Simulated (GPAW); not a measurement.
# Settings that the conductance of a Zr chain with one bond drawn out by 1.4 Å needs, part 2 of 2

Aim: the cheapest settings that leave the conductance of a Zr chain with one bond drawn out by 1.4 Å unchanged.

GPAW 26.7.0; GPAW LCAO, PAW setups; Landauer transmission from Green's functions with principal layers (ASE), zero bias.

So far, transmission at the Fermi level (one spin): step 2 (the reference run) 1.27; step 7 (smearing 0.01 eV) 1.49; step 8 (smearing 0.03 eV) 1.33; step 9 (smearing 0.2 eV) 1.25; step 10 (smearing 0.4 eV) 1.23.

## (12) Varying the grid spacing

The real-space grid carries density and potential; a coarse one breaks translation symmetry along the lead and scatters electrons that should pass.

This step: GPAW LCAO, PAW setups; Landauer transmission from Green's functions with principal layers (ASE), zero bias (GPAW 26.7.0).

Contents of run.py:

```python
import json
import numpy as np
from ase import Atoms
from ase.transport.calculators import TransportCalculator
from gpaw import GPAW, FermiDirac
from gpaw.lcao.tools import get_lcao_hamiltonian
from scipy.linalg import eigh

# The junction with lead layers at both ends, along the third cell vector
device = Atoms(
    ['Zr', 'Zr', 'Zr', 'Zr', 'Zr', 'Zr', 'Zr', 'Zr', 'Zr', 'Zr', 'Zr', 'Zr'],
    positions=[
        [4.50000, 4.50000, 1.30000],
        [4.50000, 4.50000, 3.90000],
        [4.50000, 4.50000, 6.50000],
        [4.50000, 4.50000, 9.10000],
        [4.50000, 4.50000, 11.70000],
        [4.50000, 4.50000, 14.30000],
        [4.50000, 4.50000, 18.30000],
        [4.50000, 4.50000, 20.90000],
        [4.50000, 4.50000, 23.50000],
        [4.50000, 4.50000, 26.10000],
        [4.50000, 4.50000, 28.70000],
        [4.50000, 4.50000, 31.30000]],
    cell=[[9.0, 0.0, 0.0], [0.0, 9.0, 0.0], [0.0, 0.0, 32.6]],
    pbc=True)

# One principal layer of the lead: the first 4 atoms of the device
lead = Atoms(
    ['Zr', 'Zr', 'Zr', 'Zr'],
    positions=[
        [4.50000, 4.50000, 1.30000],
        [4.50000, 4.50000, 3.90000],
        [4.50000, 4.50000, 6.50000],
        [4.50000, 4.50000, 9.10000]],
    cell=[[9.0, 0.0, 0.0], [0.0, 9.0, 0.0], [0.0, 0.0, 10.4]],
    pbc=True)

settings = dict(mode='lcao', basis='dzp', xc='PBE', h=0.3,
                occupations=FermiDirac(0.1), maxiter=250,
                mixer=dict(beta=0.1, nmaxold=8, weight=100.0),
                convergence=dict(density=0.0001))
energies = np.arange(-2, 2 + 1e-9, 0.05)
eta = 0.0001
n1, n2 = 1, 1
# k and -k transmit alike, so half of the mesh across the current serves
mesh = [(i, j) for i in range(n1) for j in range(n2) if (i, j) <= (-i % n1, -j % n2)]
weights = np.array([1 if (i, j) == (-i % n1, -j % n2) else 2 for i, j in mesh]) / (n1 * n2)

# [... helper functions left out ...]
fermi_lead = ground_state(lead, (1, 1, 11), 'lead.txt')
fermi_device = ground_state(device, (1, 1, 3), 'device.txt')
# [... loop over the mesh left out, but for ...]
        # Shift the lead onto the potential of the device's first layer
        shift = ((H[:, 0, 0] - H0[:, 0, 0]) / S0[0, 0]).real.mean()
# [...]
kT = 8.617333e-5 * 77
bias = [0.1, 0.2, 0.5, 1.0, 1.5, 2.0]
# [... integrals and printing left out ...]
```

Run with:

```sh
OMP_NUM_THREADS=1 OPENBLAS_NUM_THREADS=2 python run.py
```

Wall time 64 s (2 threads of Intel Xeon Platinum 8559C (Emerald Rapids), shared host); peak memory 0.56 GiB.

This step gave:

```
conductance                                 : 1.276 G₀
largest misfit of the first principal layer : 0.04586 eV
shift that aligns the lead                  : -0.003351 eV
transmission at the Fermi level (one spin)  : 1.274
```

One spin. The transmission, zone mean by energy, zero at the Fermi level:

energy (eV), transmission, zone mean and a bar from the least value:
```
   -2.000       0.49 
   -1.800       0.67 #####
   -1.600       0.80 #########
   -1.400       0.89 ###########
   -1.200       0.95 #############
   -1.000       1.03 ###############
   -0.800       1.08 ################
   -0.600       1.14 ##################
   -0.400       1.18 ###################
   -0.200       1.22 ####################
    0.000       1.27 #####################
    0.200       1.59 ##############################
    0.250       1.59 ##############################
    0.400       1.46 ##########################
    0.600       1.32 ######################
    0.800       1.26 #####################
    1.000       1.20 ###################
    1.200       1.05 ###############
    1.400       1.05 ###############
    1.600       1.04 ###############
    1.800       1.04 ###############
    2.000       1.03 ###############
```

Not self-consistent under bias; the bias window is split evenly. Current through one cell, from the zero-bias transmission against bias:

| bias (V) | current through one cell, from the zero-bias transmission (μA) |
| --- | --- |
| 0.100 | 9.93 |
| 0.200 | 20.3 |
| 0.500 | 52.8 |
| 1.000 | 105 |
| 1.500 | 152 |
| 2.000 | 196 |

The conductance equals that of the base run to 0.2 %.

## (13) Grid spacing: h = 0.26

run.py: that of step 12 with these lines changed.

```diff
@@ -38,3 +38,3 @@
 
-settings = dict(mode='lcao', basis='dzp', xc='PBE', h=0.3,
+settings = dict(mode='lcao', basis='dzp', xc='PBE', h=0.26,
                 occupations=FermiDirac(0.1), maxiter=250,
```

Elapsed: 95 s, on 2 threads; peak memory 0.78 GiB.

This step gave:

* conductance: 1.277 G₀
* largest misfit of the first principal layer: 0.04750 eV
* shift that aligns the lead: -0.002670 eV

One spin. Transmission, zone mean against energy, zero at the Fermi level:

| energy (eV) | transmission, zone mean |
| --- | --- |
| -2.000 | 0.485 |
| -1.800 | 0.661 |
| -1.600 | 0.802 |
| -1.400 | 0.891 |
| -1.200 | 0.954 |
| -1.000 | 1.03 |
| -0.800 | 1.08 |
| -0.600 | 1.14 |
| -0.400 | 1.18 |
| -0.200 | 1.22 |
| 0.000 | 1.27 |
| 0.200 | 1.59 |
| 0.250 | 1.59 |
| 0.400 | 1.46 |
| 0.600 | 1.32 |
| 0.800 | 1.26 |
| 1.000 | 1.20 |
| 1.200 | 1.05 |
| 1.400 | 1.05 |
| 1.600 | 1.04 |
| 1.800 | 1.04 |
| 2.000 | 1.03 |

Not self-consistent under bias; the bias window is split evenly. Table of current through one cell, from the zero-bias transmission by bias:

| bias (V) | current through one cell, from the zero-bias transmission (μA) |
| --- | --- |
| 0.100 | 9.94 |
| 0.200 | 20.3 |
| 0.500 | 52.9 |
| 1.000 | 105 |
| 1.500 | 152 |
| 2.000 | 196 |

The conductance equals that of the base run to 0.2 %.

## (14) Varying the grid spacing

run.py: that of step 13 with these lines changed.

```diff
@@ -38,3 +38,3 @@
 
-settings = dict(mode='lcao', basis='dzp', xc='PBE', h=0.26,
+settings = dict(mode='lcao', basis='dzp', xc='PBE', h=0.22,
                 occupations=FermiDirac(0.1), maxiter=250,
```

The job ended after 1.9 min (2 threads; peak memory 1 GiB).

One spin. Transmission, zone mean against energy, zero at the Fermi level:

| energy (eV) | transmission, zone mean |
| --- | --- |
| -2.000 | 0.484 |
| -1.800 | 0.660 |
| -1.600 | 0.801 |
| -1.400 | 0.891 |
| -1.200 | 0.954 |
| -1.000 | 1.03 |
| -0.800 | 1.08 |
| -0.600 | 1.14 |
| -0.400 | 1.18 |
| -0.200 | 1.22 |
| 0.000 | 1.27 |
| 0.200 | 1.59 |
| 0.250 | 1.59 |
| 0.400 | 1.46 |
| 0.600 | 1.32 |
| 0.800 | 1.26 |
| 1.000 | 1.20 |
| 1.200 | 1.05 |
| 1.400 | 1.05 |
| 1.600 | 1.04 |
| 1.800 | 1.04 |
| 2.000 | 1.03 |

The conductance equals that of the base run to 0.2 %.

## (15) Varying the grid spacing

run.py: that of step 14 with these lines changed.

```diff
@@ -38,3 +38,3 @@
 
-settings = dict(mode='lcao', basis='dzp', xc='PBE', h=0.22,
+settings = dict(mode='lcao', basis='dzp', xc='PBE', h=0.16,
                 occupations=FermiDirac(0.1), maxiter=250,
```

The job ended after 5 min (2 threads; peak memory 2.4 GiB).

The conductance equals that of the base run to 0.2 %.

## (16) Grid spacing: h = 0.14

run.py: that of step 15 with these lines changed.

```diff
@@ -38,3 +38,3 @@
 
-settings = dict(mode='lcao', basis='dzp', xc='PBE', h=0.16,
+settings = dict(mode='lcao', basis='dzp', xc='PBE', h=0.14,
                 occupations=FermiDirac(0.1), maxiter=250,
```

The job ended after 7 min (2 threads; peak memory 3.5 GiB).

The conductance equals that of the base run to 0.2 %.

## (17) Convergence in the grid spacing

This step: convergence of the conductance (GPAW 26.7.0).

The conductance stays at 1.28 G₀ for grid spacing from 0.14 to 0.3 Å.

## (18) Varying the lead periods between scatterer and principal layer, 8 atoms: buffer = 0

Lead periods next to the scatterer let its potential die away before the semi-infinite lead is joined.

This step: GPAW LCAO, PAW setups; Landauer transmission from Green's functions with principal layers (ASE), zero bias (GPAW 26.7.0).

System of this step: Zr chain with one bond drawn out by 1.4 Å. The cell holds 8 atoms: 8 Zr. Cell: a = 9.000 Å, b = 9.000 Å, c = 22.200 Å, α = 90.0°, β = 90.0°, γ = 90.0°. Regions: left lead, 4 atoms (4 Zr); right lead, 4 atoms (4 Zr). Vacuum lies along a and b. The structure is stacked along c, and the current runs across the ab planes.

run.py: that of step 16 with these lines changed.

```diff
@@ -10,3 +10,3 @@
 device = Atoms(
-    ['Zr', 'Zr', 'Zr', 'Zr', 'Zr', 'Zr', 'Zr', 'Zr', 'Zr', 'Zr', 'Zr', 'Zr'],
+    ['Zr', 'Zr', 'Zr', 'Zr', 'Zr', 'Zr', 'Zr', 'Zr'],
     positions=[
@@ -16,11 +16,7 @@
         [4.50000, 4.50000, 9.10000],
-        [4.50000, 4.50000, 11.70000],
-        [4.50000, 4.50000, 14.30000],
+        [4.50000, 4.50000, 13.10000],
+        [4.50000, 4.50000, 15.70000],
         [4.50000, 4.50000, 18.30000],
-        [4.50000, 4.50000, 20.90000],
-        [4.50000, 4.50000, 23.50000],
-        [4.50000, 4.50000, 26.10000],
-        [4.50000, 4.50000, 28.70000],
-        [4.50000, 4.50000, 31.30000]],
-    cell=[[9.0, 0.0, 0.0], [0.0, 9.0, 0.0], [0.0, 0.0, 32.6]],
+        [4.50000, 4.50000, 20.90000]],
+    cell=[[9.0, 0.0, 0.0], [0.0, 9.0, 0.0], [0.0, 0.0, 22.2]],
     pbc=True)
@@ -38,3 +34,3 @@
 
-settings = dict(mode='lcao', basis='dzp', xc='PBE', h=0.14,
+settings = dict(mode='lcao', basis='dzp', xc='PBE', h=0.2,
                 occupations=FermiDirac(0.1), maxiter=250,
@@ -51,3 +47,3 @@
 fermi_lead = ground_state(lead, (1, 1, 11), 'lead.txt')
-fermi_device = ground_state(device, (1, 1, 3), 'device.txt')
+fermi_device = ground_state(device, (1, 1, 4), 'device.txt')
 # [... loop over the mesh left out, but for ...]
```

The job ended after 1.9 min (2 threads; peak memory 0.98 GiB).

This step gave:

```yaml
conductance: 1.263 G₀
largest_misfit_of_the_first_principal_layer: 3.859 eV
shift_that_aligns_the_lead: 0.008296 eV
basis_functions_of_the_junction: 232
transmission_at_the_fermi_level_one_spin: 1.262
```

One spin. Transmission, zone mean against energy, zero at the Fermi level:

| energy (eV) | transmission, zone mean |
| --- | --- |
| -2.000 | 0.495 |
| -1.800 | 0.649 |
| -1.600 | 0.763 |
| -1.400 | 0.858 |
| -1.200 | 0.946 |
| -1.000 | 1.05 |
| -0.800 | 1.07 |
| -0.600 | 1.12 |
| -0.400 | 1.16 |
| -0.200 | 1.21 |
| 0.000 | 1.26 |
| 0.200 | 1.59 |
| 0.400 | 1.45 |
| 0.600 | 1.33 |
| 0.800 | 1.27 |
| 1.000 | 1.20 |
| 1.200 | 1.06 |
| 1.400 | 1.05 |
| 1.600 | 1.05 |
| 1.800 | 1.04 |
| 2.000 | 1.03 |

Not self-consistent under bias; the bias window is split evenly. The current through one cell, from the zero-bias transmission by bias:

| bias (V) | current through one cell, from the zero-bias transmission (μA) |
| --- | --- |
| 0.100 | 9.80 |
| 0.200 | 20.0 |
| 0.500 | 52.2 |
| 1.000 | 103 |
| 1.500 | 151 |
| 2.000 | 195 |

The conductance, 1.26 G₀, lies 1.1 % below that of the base run. Couplings past the next layer reach 1.1e-5 eV, small enough to drop; the matrix elements of the cell's first layer differ from the bulk lead's by up to 3.9 eV. That layer keeps its own values in the calculation, and only beyond it is the lead taken as perfect.

## (19) Varying the lead periods between scatterer and principal layer, 10 atoms: buffer = 1

System of this step: Zr chain with one bond drawn out by 1.4 Å. The cell holds 10 atoms: 10 Zr. Its edges and angles: a = 9.000 Å, b = 9.000 Å, c = 27.400 Å, α = 90.0°, β = 90.0°, γ = 90.0°. Regions: left lead, 5 atoms (5 Zr); right lead, 5 atoms (5 Zr). Vacuum lies along a and b. The structure is stacked along c, and the current runs across the ab planes.

run.py: that of step 18 with these lines changed.

```diff
@@ -10,3 +10,3 @@
 device = Atoms(
-    ['Zr', 'Zr', 'Zr', 'Zr', 'Zr', 'Zr', 'Zr', 'Zr'],
+    ['Zr', 'Zr', 'Zr', 'Zr', 'Zr', 'Zr', 'Zr', 'Zr', 'Zr', 'Zr'],
     positions=[
@@ -16,7 +16,9 @@
         [4.50000, 4.50000, 9.10000],
-        [4.50000, 4.50000, 13.10000],
+        [4.50000, 4.50000, 11.70000],
         [4.50000, 4.50000, 15.70000],
         [4.50000, 4.50000, 18.30000],
-        [4.50000, 4.50000, 20.90000]],
-    cell=[[9.0, 0.0, 0.0], [0.0, 9.0, 0.0], [0.0, 0.0, 22.2]],
+        [4.50000, 4.50000, 20.90000],
+        [4.50000, 4.50000, 23.50000],
+        [4.50000, 4.50000, 26.10000]],
+    cell=[[9.0, 0.0, 0.0], [0.0, 9.0, 0.0], [0.0, 0.0, 27.4]],
     pbc=True)
@@ -47,3 +49,3 @@
 fermi_lead = ground_state(lead, (1, 1, 11), 'lead.txt')
-fermi_device = ground_state(device, (1, 1, 4), 'device.txt')
+fermi_device = ground_state(device, (1, 1, 3), 'device.txt')
 # [... loop over the mesh left out, but for ...]
```

The job ended after 2.2 min (2 threads; peak memory 1.1 GiB).

Numbers from this step:

```yaml
conductance: 1.273 G₀
largest_misfit_of_the_first_principal_layer: 0.1782 eV
shift_that_aligns_the_lead: 0.01008 eV
basis_functions_of_the_junction: 290
transmission_at_the_fermi_level_one_spin: 1.272
```

One spin. Transmission, zone mean against energy, zero at the Fermi level:

| energy (eV) | transmission, zone mean |
| --- | --- |
| -2.00 | 0.494 |
| -1.85 | 0.638 |
| -1.70 | 0.749 |
| -1.60 | 0.803 |
| -1.45 | 0.866 |
| -1.30 | 0.919 |
| -1.15 | 0.968 |
| -1.05 | 1.00 |
| -0.90 | 1.05 |
| -0.75 | 1.10 |
| -0.60 | 1.14 |
| -0.50 | 1.16 |
| -0.35 | 1.19 |
| -0.20 | 1.23 |
| -0.05 | 1.26 |
| 0.00 | 1.27 |
| 0.05 | 1.30 |
| 0.20 | 1.62 |
| 0.35 | 1.50 |
| 0.50 | 1.37 |
| 0.60 | 1.32 |
| 0.75 | 1.27 |
| 0.90 | 1.24 |
| 1.05 | 1.18 |
| 1.15 | 1.06 |
| 1.30 | 1.05 |
| 1.45 | 1.05 |
| 1.60 | 1.04 |
| 1.70 | 1.04 |
| 1.85 | 1.03 |
| 2.00 | 1.03 |

Not self-consistent under bias; the bias window is split evenly. Current through one cell, from the zero-bias transmission against bias:

| bias (V) | current through one cell, from the zero-bias transmission (μA) |
| --- | --- |
| 0.100 | 9.90 |
| 0.200 | 20.2 |
| 0.500 | 52.8 |
| 1.000 | 104 |
| 1.500 | 152 |
| 2.000 | 196 |

The conductance, 1.27 G₀, lies 0.3 % below that of the base run. Couplings past the next layer reach 1.1e-5 eV, small enough to drop; the matrix elements of the cell's first layer differ from the bulk lead's by up to 0.18 eV. That layer keeps its own values in the calculation, and only beyond it is the lead taken as perfect.

## (20) Varying the lead periods between scatterer and principal layer, 16 atoms: buffer = 4

System of this step: Zr chain with one bond drawn out by 1.4 Å. The cell holds 16 atoms: 16 Zr. Its edges and angles: a = 9.000 Å, b = 9.000 Å, c = 43.000 Å, α = 90.0°, β = 90.0°, γ = 90.0°. Regions: left lead, 8 atoms (8 Zr); right lead, 8 atoms (8 Zr). Vacuum lies along a and b. The structure is stacked along c, and the current runs across the ab planes.

run.py: that of step 19 with these lines changed.

```diff
@@ -10,3 +10,3 @@
 device = Atoms(
-    ['Zr', 'Zr', 'Zr', 'Zr', 'Zr', 'Zr', 'Zr', 'Zr', 'Zr', 'Zr'],
+    ['Zr', 'Zr', 'Zr', 'Zr', 'Zr', 'Zr', 'Zr', 'Zr', 'Zr', 'Zr', 'Zr', 'Zr', 'Zr', 'Zr', 'Zr', 'Zr'],
     positions=[
@@ -17,8 +17,14 @@
         [4.50000, 4.50000, 11.70000],
-        [4.50000, 4.50000, 15.70000],
-        [4.50000, 4.50000, 18.30000],
-        [4.50000, 4.50000, 20.90000],
+        [4.50000, 4.50000, 14.30000],
+        [4.50000, 4.50000, 16.90000],
+        [4.50000, 4.50000, 19.50000],
         [4.50000, 4.50000, 23.50000],
-        [4.50000, 4.50000, 26.10000]],
-    cell=[[9.0, 0.0, 0.0], [0.0, 9.0, 0.0], [0.0, 0.0, 27.4]],
+        [4.50000, 4.50000, 26.10000],
+        [4.50000, 4.50000, 28.70000],
+        [4.50000, 4.50000, 31.30000],
+        [4.50000, 4.50000, 33.90000],
+        [4.50000, 4.50000, 36.50000],
+        [4.50000, 4.50000, 39.10000],
+        [4.50000, 4.50000, 41.70000]],
+    cell=[[9.0, 0.0, 0.0], [0.0, 9.0, 0.0], [0.0, 0.0, 43.0]],
     pbc=True)
@@ -49,3 +55,3 @@
 fermi_lead = ground_state(lead, (1, 1, 11), 'lead.txt')
-fermi_device = ground_state(device, (1, 1, 3), 'device.txt')
+fermi_device = ground_state(device, (1, 1, 2), 'device.txt')
 # [... loop over the mesh left out, but for ...]
```

Run time: 4 min. Hardware: 2 threads; peak memory 1.6 GiB.

The conductance, 1.30 G₀, lies 2.2 % above that of the base run. Couplings past the next layer reach 1.1e-5 eV, small enough to drop; the matrix elements of the cell's first layer differ from the bulk lead's by up to 0.047 eV. That layer keeps its own values in the calculation, and only beyond it is the lead taken as perfect.

## (21) Varying the lead periods between scatterer and principal layer, 20 atoms: buffer = 6

System of this step: Zr chain with one bond drawn out by 1.4 Å. The cell holds 20 atoms: 20 Zr. Its edges and angles: a = 9.000 Å, b = 9.000 Å, c = 53.400 Å, α = 90.0°, β = 90.0°, γ = 90.0°. Regions: left lead, 10 atoms (10 Zr); right lead, 10 atoms (10 Zr). Vacuum lies along a and b. The structure is stacked along c, and the current runs across the ab planes.

run.py: that of step 20 with these lines changed.

```diff
@@ -10,3 +10,3 @@
 device = Atoms(
-    ['Zr', 'Zr', 'Zr', 'Zr', 'Zr', 'Zr', 'Zr', 'Zr', 'Zr', 'Zr', 'Zr', 'Zr', 'Zr', 'Zr', 'Zr', 'Zr'],
+    ['Zr', 'Zr', 'Zr', 'Zr', 'Zr', 'Zr', 'Zr', 'Zr', 'Zr', 'Zr', 'Zr', 'Zr', 'Zr', 'Zr', 'Zr', 'Zr', 'Zr', 'Zr', 'Zr', 'Zr'],
     positions=[
@@ -20,4 +20,4 @@
         [4.50000, 4.50000, 19.50000],
-        [4.50000, 4.50000, 23.50000],
-        [4.50000, 4.50000, 26.10000],
+        [4.50000, 4.50000, 22.10000],
+        [4.50000, 4.50000, 24.70000],
         [4.50000, 4.50000, 28.70000],
@@ -27,4 +27,8 @@
         [4.50000, 4.50000, 39.10000],
-        [4.50000, 4.50000, 41.70000]],
-    cell=[[9.0, 0.0, 0.0], [0.0, 9.0, 0.0], [0.0, 0.0, 43.0]],
+        [4.50000, 4.50000, 41.70000],
+        [4.50000, 4.50000, 44.30000],
+        [4.50000, 4.50000, 46.90000],
+        [4.50000, 4.50000, 49.50000],
+        [4.50000, 4.50000, 52.10000]],
+    cell=[[9.0, 0.0, 0.0], [0.0, 9.0, 0.0], [0.0, 0.0, 53.4]],
     pbc=True)
```

Run time: 8.8 min. Hardware: 2 threads; peak memory 1.9 GiB.

One spin. The transmission, zone mean by energy, zero at the Fermi level:

| energy (eV) | transmission, zone mean |
| --- | --- |
| -2.00 | 0.490 |
| -1.90 | 0.576 |
| -1.80 | 0.657 |
| -1.70 | 0.732 |
| -1.55 | 0.823 |
| -1.45 | 0.869 |
| -1.35 | 0.907 |
| -1.25 | 0.937 |
| -1.15 | 0.964 |
| -1.05 | 0.990 |
| -0.90 | 1.04 |
| -0.80 | 1.08 |
| -0.70 | 1.12 |
| -0.60 | 1.14 |
| -0.50 | 1.15 |
| -0.40 | 1.17 |
| -0.25 | 1.20 |
| -0.15 | 1.24 |
| -0.05 | 1.27 |
| 0.00 | 1.29 |
| 0.05 | 1.34 |
| 0.15 | 1.57 |
| 0.20 | 1.58 |
| 0.25 | 1.57 |
| 0.40 | 1.43 |
| 0.50 | 1.35 |
| 0.60 | 1.32 |
| 0.70 | 1.29 |
| 0.80 | 1.25 |
| 0.90 | 1.23 |
| 1.05 | 1.17 |
| 1.15 | 1.06 |
| 1.25 | 1.05 |
| 1.35 | 1.05 |
| 1.45 | 1.05 |
| 1.55 | 1.04 |
| 1.70 | 1.04 |
| 1.80 | 1.04 |
| 1.90 | 1.03 |
| 2.00 | 1.03 |

The conductance, 1.29 G₀, lies 1.0 % above that of the base run. Couplings past the next layer reach 1.1e-5 eV, small enough to drop; the matrix elements of the cell's first layer differ from the bulk lead's by up to 0.032 eV. That layer keeps its own values in the calculation, and only beyond it is the lead taken as perfect.

## (22) Convergence in the lead periods between scatterer and principal layer

This step: convergence of the conductance (GPAW 26.7.0).

Table of conductance by lead periods between scatterer and principal layer:

| lead periods between scatterer and principal layer | conductance (G₀) |
| --- | --- |
| 0.00 | 1.26 |
| 1.00 | 1.27 |
| 2.00 | 1.28 |
| 4.00 | 1.30 |
| 6.00 | 1.29 |

## (23) Outcome

```yaml
conductance_at_the_base_settings: 1.28 G₀
range_over_the_periods_in_a_principal_layer_2_to_5: 0.459 to 1.28 G₀
range_over_the_smearing_0p01_to_0p4_ev: 1.23 to 1.50 G₀
range_over_the_grid_spacing_0p14_to_0p3_a: 1.28 to 1.28 G₀
range_over_the_lead_periods_between_scatterer_and_principal_layer_0_to_6: 1.26 to 1.30 G₀
```

In words: At the base settings the conductance, averaged at 77 K, is 1.28 G₀. In the periods in a principal layer, 4 already gives the conductance within 3 % of the finest value tried; currents at finite bias may need more. The smearing of the SCF moves the conductance between 1.23 and 1.50 G₀; a narrow width also needs more k-points. In the grid spacing, no value tried moves the conductance by 3 %. In the lead periods between scatterer and principal layer, no value tried moves the conductance by 3 %. Over the ranges tried, the periods in a principal layer moves it most, counted as a ratio. The geometry was built from estimated bond lengths and not relaxed, so the numbers describe this model structure. The run had no spin polarisation, so a magnetic state, which chains and small molecules with open shells often have, wasn't tested. An evenly spaced straight chain is an idealisation: free chains tend to dimerise, zigzag or, where a band edge lies near the Fermi level, turn magnetic. The currents use the zero-bias T(E) throughout, which holds only while the bias is small against the distance to the nearest feature. The thermopower isn't quoted: it samples T(E) farther from the Fermi level than the conductance does, and the energy grid wasn't tested for it.

[Logs are printed without paths, hosts, clocks, repeated set-up lines and the standing remarks that a program may print on its own settings, such as how far it seeks lower states.]

[Hosts, paths, dates, database ids (printed as entryN), source tags and the programs' standing remarks are cut or masked in the printed files.]
